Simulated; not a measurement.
Computed results, one entry a study.

### Core levels around V_N in BN (F-43m)

The cell holds 63 atoms: 32 B and 31 N. Cell: a = 7.161 Å, b = 7.161 Å, c = 7.161 Å, α = 90.0°, β = 90.0°, γ = 90.0°. It derives from BN (space group F-43m). Nearest the centre at fractional (0.375, 0.375, 0.375): B18 at 1.58 Å, B11 at 1.58 Å, B56 at 1.59 Å, B33 at 1.86 Å, N22 at 2.50 Å, N6 at 2.50 Å, N5 at 2.50 Å, N52 at 2.50 Å.

| Item | Value |
| --- | --- |
| method | plane-wave PAW DFT, LDA; core-level binding energies by total-energy differences with a full core hole, atom by atom |
| program | unnamed code |
| settings | cutoff 420 eV, 1×1×1 k-mesh, smearing width 0.01 eV, host energy dense -263.234 eV/atom, host miss at planned k 0.0426161 eV/atom, planned k 1x1x1 Gamma-centred, labelled N_a: 62, B_b: 24, B_c: 17, B_d: 32, N_e: 21, B_f: 3, N_g: 14, PAW set soft 2, cell from the host's, relaxed in a run of its own |
| cost | 1 run, 48 s in all on 4 threads of Arm Neoverse V1, shared host (the runs of this entry) |
| notes | In doubt: the core-hole state may not be the lowest, which bears on core levels. The run is spin-polarised, with a total moment of 1.00 μB a cell (absolute 1.07). One k-point samples the zone, so gaps and level spacings can miss the band edges. Limits: sampling at the zone centre alone can move energies of charged and open-shell states by tenths of an eV or more in cells of this size; the images are only 7.2 Å apart; LDA makes the gap too small and tends to spread out bound carriers. |
| shift of B 1s on B33, 1.9 Å from the centre | -2.01 eV |
| shift of B 1s on B18, 1.6 Å from the centre | -1.75 eV |
| shift of N 1s on N22, 2.5 Å from the centre | +0.33 eV |
| shift of N 1s on N15, 3.6 Å from the centre | +0.14 eV |

The largest shift is -2.01 eV, on B33: a lower binding energy, as for an atom that has gained charge or whose hole is screened by the defect's electrons. Total-energy differences hold the final-state screening. The far atom is only some ångströms off, so it stands for the bulk roughly; holes see their images.

[Hosts, paths, dates, database ids (printed as entryN), source tags and the programs' standing remarks are cut or masked in the printed files.]
